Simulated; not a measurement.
# Band gap of MoS2/MoS2 (multilayer of trigonal-prismatic sheets) from density functionals to GW

What gap does each level of theory give for MoS2/MoS2 (multilayer of trigonal-prismatic sheets), and in what time?

Program: an electronic-structure code. Level of theory: density functionals, hybrids and G0W0, plane waves, PAW. Results are calculated unless marked as measured.

Most raw output is cut from this account.

**1. Starting point**

The cell holds 6 atoms: 2 Mo and 4 S. Cell: a = 3.152 Å, b = 3.152 Å, c = 41.600 Å, α = 90.0°, β = 90.0°, γ = 120.0°. Regions: layer 1 (MoS2), 3 atoms (1 Mo and 2 S); layer 2 (MoS2), 3 atoms (1 Mo and 2 S). Vacuum lies along c.

The structure was relaxed with PBE-D3(BJ). The runs that relaxed it are not among those shown. The default PAW set here is soft_2. Its files were made with PBE. The Coulomb interaction is cut off across the vacuum.

**2. PBE on the 9×9×1 mesh**

Levels along a band path and on the mesh show where this functional puts the band edges.

This step: DFT, PBE, plane waves, PAW.

Contents of input.yaml:

```yaml
crystal:
  lattice:
    - [3.1517644627, 0.0, 0.0]
    - [-1.5758822313, 2.7295080914, 0.0]
    - [0.0, 0.0, 41.6]
  atoms:
    - { symbol: Mo, position: [0.3333333333, 0.6666666667, 0.4271354801] }
    - { symbol: S, position: [0.6666666667, 0.3333333333, 0.4647836221] }
    - { symbol: S, position: [0.6666666667, 0.3333333333, 0.3894521398] }
    - { symbol: Mo, position: [0.6666666667, 0.3333333333, 0.5728645199] }
    - { symbol: S, position: [0.3333333333, 0.6666666667, 0.6105478602] }
    - { symbol: S, position: [0.3333333333, 0.6666666667, 0.5352163779] }
  periodic: [true, true, false]
kpoints:
  mp_grid: { grid: [9, 9, 1] }
  band_path:
    path:
      - [0, 0, 0]
      - [0.5, 0, 0]
      - [0.3333333333333, 0.3333333333333, 0]
      - [0, 0, 0]
    npoints: 10
hamiltonian:
  xc: pbe
scf:
  occupations: { method: fermi_dirac, width: 0.02 }
  n_extra_bands: 6
output:
  eigenvalues: true
  write_density: true
  write_potential: true
  elf: true
  volumetric_format: npy
```

On the command line:

```console
dft run input.yaml --threads 3 --pin off --max-ram 92160MiB --backend cuda --events-out ev --progress --plain --runs-dir out --devices 1 --max-vram 13GiB  # rebuilt from the run's record
```

Run time: 10 s. Hardware: 1 × NVIDIA H100 80GB HBM3 (shared by 6 runs) with 3 threads of AMD EPYC 7R13 (Zen 3), shared host; peak memory 0.99 GiB.

This step gave:

```yaml
filled_bands: 26
gap: 1.214 eV
valence_top_at: Γ
conduction_bottom_at: k = (0.167, 0.167, 0.000)
least_direct_gap: 1.743 eV
cell_height: 41.60 Å
thickness_between_outer_atoms: 9.198 Å
ionisation_potential_top_face: 5.427 eV
electron_affinity_top_face: 4.213 eV
```

Over mesh and path the gap is 1.214 eV, from k = Γ to k = (0.167, 0.167, 0.000). The least direct gap found is 1.743 eV, at k = (0.333, 0.333, 0.000). On the 9×9×1 mesh alone the same run gives 1.285 eV, so that mesh misses an edge of PBE: 1.285 − 1.214 = +0.071 eV. The program's warnings for this run: xc potential rough in thin density.

**3. PBE+SOC on the 9×9×1 mesh**

This run has two-component orbitals with spin-orbit coupling.

This step: DFT, PBE with spin-orbit coupling, plane waves, PAW.

input.yaml, as its differences from that of step 2:

```diff
@@ -17,7 +17,7 @@
     path:
-      - [0, 0, 0]
-      - [0.5, 0, 0]
-      - [0.3333333333333, 0.3333333333333, 0]
-      - [0, 0, 0]
-    npoints: 10
+      - [0.0, 0.0, 0.0]
+      - [0.5, 0.0, 0.0]
+      - [0.3333333333, 0.3333333333, 0.0]
+      - [0.1666666667, 0.1666666667, 0.0]
+    npoints: 1
 hamiltonian:
@@ -26,3 +26,6 @@
   occupations: { method: fermi_dirac, width: 0.02 }
-  n_extra_bands: 6
+  n_extra_bands: 12
+magnetization:
+  noncollinear: true
+  spin_orbit: true
 output:
```

The job ended after 9.3 s (1 × NVIDIA H100 80GB HBM3 (shared by 6 runs) with 3 threads; peak memory 1.2 GiB; 20 s of CPU time).

Numbers from this step:

```yaml
gap: 1.207 eV
valence_top_at: Γ
conduction_bottom_at: k = (0.167, 0.167, 0.000)
least_direct_gap: 1.700 eV
cell_height: 41.60 Å
thickness_between_outer_atoms: 9.198 Å
ionisation_potential_top_face: 5.423 eV
electron_affinity_top_face: 4.216 eV
```

Over mesh and listed points the gap is 1.207 eV, from k = Γ to k = (0.167, 0.167, 0.000). The least direct gap found is 1.700 eV, at k = (0.333, 0.333, 0.000). On the 9×9×1 mesh alone the same run gives 1.279 eV, so that mesh misses an edge of PBE+SOC: 1.279 − 1.207 = +0.072 eV. PBE+SOC against PBE: 1.207 − 1.214 = −0.007 eV, with the same mesh, set of files (read in its fully relativistic form for the spin-orbit run) and cutoff, and both edges at the same k points. The spin-orbit run sees mesh and listed points alone, so its gap is an upper bound: the coupling can move an edge off these points, and the change over the zone, its sign included where it is small, is not known. The program's warnings for this run: xc potential rough in thin density.

**4. HSE06 on the 9×9×1 mesh**

HSE06 mixes in a quarter of exact exchange at short range.

This step: DFT, HSE06, plane waves, PAW.

input.yaml, as its differences from that of step 3:

```diff
@@ -23,9 +23,6 @@
 hamiltonian:
-  xc: pbe
+  xc: hse06
 scf:
-  occupations: { method: fermi_dirac, width: 0.02 }
-  n_extra_bands: 12
-magnetization:
-  noncollinear: true
-  spin_orbit: true
+  occupations: { method: fixed }
+  n_extra_bands: 6
 output:
```

Elapsed: 27 s, on 1 × NVIDIA H100 80GB HBM3 (shared by 6 runs) with 3 threads; peak memory 1.9 GiB.

This step gave:

| Item | Value |
| --- | --- |
| gap | 1.786 eV |
| valence top at | Γ |
| conduction bottom at | K |
| least direct gap | 2.213 eV |
| ionisation potential (top face) | 5.877 eV |
| electron affinity (top face) | 4.091 eV |
| exact-exchange fraction | 0.25 |

Over mesh and listed points the gap is 1.786 eV, from k = Γ to k = (0.333, 0.333, 0.000). The least direct gap found is 2.213 eV, at k = (0.333, 0.333, 0.000). HSE06 against PBE: 1.786 − 1.214 = +0.572 eV. Mesh, set of files and cutoff are the same, but the conduction bottom lies at another k point, so this need not be the shift of one pair of states. The program's warnings for this run: xc potential rough in thin density.

**5. G0W0@PBE, 9×9×1 mesh, 475 empty bands, screening to 70 eV**

G0W0 replaces the xc potential by a self-energy built once from the orbitals of the start. Levels are corrected in the window of bands that the input names, at points of the mesh.

This step: G0W0 on PBE, plane waves, PAW.

input.yaml, as its differences from that of step 4:

```diff
@@ -15,19 +15,12 @@
   mp_grid: { grid: [9, 9, 1] }
-  band_path:
-    path:
-      - [0.0, 0.0, 0.0]
-      - [0.5, 0.0, 0.0]
-      - [0.3333333333, 0.3333333333, 0.0]
-      - [0.1666666667, 0.1666666667, 0.0]
-    npoints: 1
 hamiltonian:
-  xc: hse06
+  xc: pbe
 scf:
   occupations: { method: fixed }
-  n_extra_bands: 6
-output:
-  eigenvalues: true
-  write_density: true
-  write_potential: true
-  elf: true
-  volumetric_format: npy
+  convergence: { dr2_threshold: 1.0e-10 }
+gw:
+  n_empty_bands: 475
+  ecut_chi: 70.0
+  qp_bands: [v2, c2]
+  qp_kpoints: band_edges
+  screening: { model: contour_deformation }
```

The job ended after 2 min (1 × NVIDIA H100 80GB HBM3 (shared by 6 runs) with 3 threads; peak memory 2.5 GiB).

Numbers from this step:

```yaml
bands_summed: 501
plane_waves_in_the_screening_matrix: 465
g0w0_gap_over_the_corrected_points: 1.836 eV
k_of_the_valence_top: 0, 0, 0
k_of_the_conduction_bottom: 0.1111, 0.2222, 0
starting_gap_on_the_mesh: 1.285 eV
z_at_the_valence_top: 0.7333
z_at_the_conduction_bottom: 0.7367
least_direct_g0w0_gap_over_the_corrected_points: 2.348 eV
```

Over 11 of 12 irreducible mesh points the G0W0 gap is 1.836 eV, from k = Γ to k = (0.111, 0.222, 0.000). The PBE gap of this run on the mesh is 1.285 eV. The two states that bound the G0W0 gap lie that far apart at the start, so the correction of the gap is 1.836 − 1.285 = +0.551 eV.

**6. Gap and time by level**

Each gap is the least one over the points named; times are wall times on shared hosts, not benchmarks. A G0W0 time includes the run's own self-consistent start. Runs with listed points see these and the mesh alone, so an edge that moves elsewhere is missed. Rows marked * are further runs, not shown as steps, whose inputs differ from the G0W0 step on the same start in the columns given; solver thresholds can differ too.

```
    level   mesh       files, cutoff  bands summed, screening                            points  gap (eV)  valence top      conduction bottom  least direct gap (eV)   time
      PBE  9×9×1  soft_2 PAW, 420 eV                        -                     mesh and path     1.214            Γ  (0.167, 0.167, 0.000)                  1.743   10 s
  PBE+SOC  9×9×1  soft_2 PAW, 420 eV                        -            mesh and listed points     1.207            Γ  (0.167, 0.167, 0.000)                  1.700  9.3 s
    HSE06  9×9×1  soft_2 PAW, 420 eV                        -            mesh and listed points     1.786            Γ  (0.333, 0.333, 0.000)                  2.213   27 s
G0W0@PBE*  9×9×1  soft_2 PAW, 420 eV               216, 38 eV  11 of 12 irreducible mesh points     1.793            Γ  (0.111, 0.222, 0.000)                  2.365   55 s
 G0W0@PBE  9×9×1  soft_2 PAW, 420 eV               501, 70 eV  11 of 12 irreducible mesh points     1.836            Γ  (0.111, 0.222, 0.000)                  2.348  2 min
```

**7. Outcome**

- PBE, over mesh and path: 1.214 eV
- PBE+SOC, over mesh and listed points: 1.207 eV
- HSE06, over mesh and listed points: 1.786 eV
- G0W0@PBE (501 bands, 9×9×1), over 11 of 12 irreducible mesh points: 1.836 eV
- known limits: finite bands, screening cutoff and k mesh; no spin-orbit coupling in G0W0; screening cutoff under 40 eV in some runs

The rows run from 1.207 eV (PBE+SOC) to 1.836 eV (G0W0@PBE (501 bands, 9×9×1)). They differ in bands and screening cutoff of G0W0 and the points over which the gap was sought as well as in level, so only pairs that share these are like for like. PBE+SOC against PBE: 1.207 − 1.214 = −0.007 eV, with the same mesh, set of files (read in its fully relativistic form for the spin-orbit run) and cutoff, and both edges at the same k points. The spin-orbit run sees mesh and listed points alone, so its gap is an upper bound: the coupling can move an edge off these points, and the change over the zone, its sign included where it is small, is not known. G0W0@PBE (501 bands, 9×9×1) moves the gap of its own start on the mesh by 1.836 − 1.285 = +0.551 eV, between the same two levels. Over mesh and path, PBE puts the conduction bottom at k = (0.167, 0.167, 0.000), where no G0W0 correction was computed. The G0W0 gap over the whole zone is therefore not known from this run; at its settings it can only be equal to or under the 1.836 eV found, and no correction is carried over from another point. For the start itself the gap is 1.214 eV over mesh and path and 1.285 eV on the mesh of the G0W0 run. What spin-orbit coupling does to the G0W0 levels was not computed, so no sum with the G0W0 gap is formed. For G0W0@PBE: from 216 bands and 38 eV to 501 bands and 70 eV the gap moves by 1.836 − 1.793 = +0.043 eV; bands and screening cutoff rise together, so their parts are not told apart. Two runs can't test a law of convergence, so the limit is not known. The G0W0 runs are scalar-relativistic. No pair of G0W0 runs that differ in the mesh alone is shown (9×9×1 is a supercell whose nearest images lie 28 Å apart), so the error from the mesh is not known here. G0W0 is shown with one set of atomic data (soft_2 PAW), so the error from the files is not known here. A screening cutoff under 40 eV is crude: G0W0@PBE with 216 bands at 38 eV.

[Paths, hosts, dates, memory and timing lines, banners, echoed tables and standing remarks are left out of the program output.]

[Logs are printed without paths, hosts, clocks, repeated set-up lines and the standing remarks that a program may print on its own settings, such as how far it seeks lower states.]

[Runs of the session that timed out or met a known fault of the program may be left out.]

[Cells called generated may have been cut or substituted from an entry of the Crystallography Open Database or the Materials Project.]

[Hosts, paths, dates, database ids (printed as entryN), source tags and the programs' standing remarks are cut or masked in the printed files.]
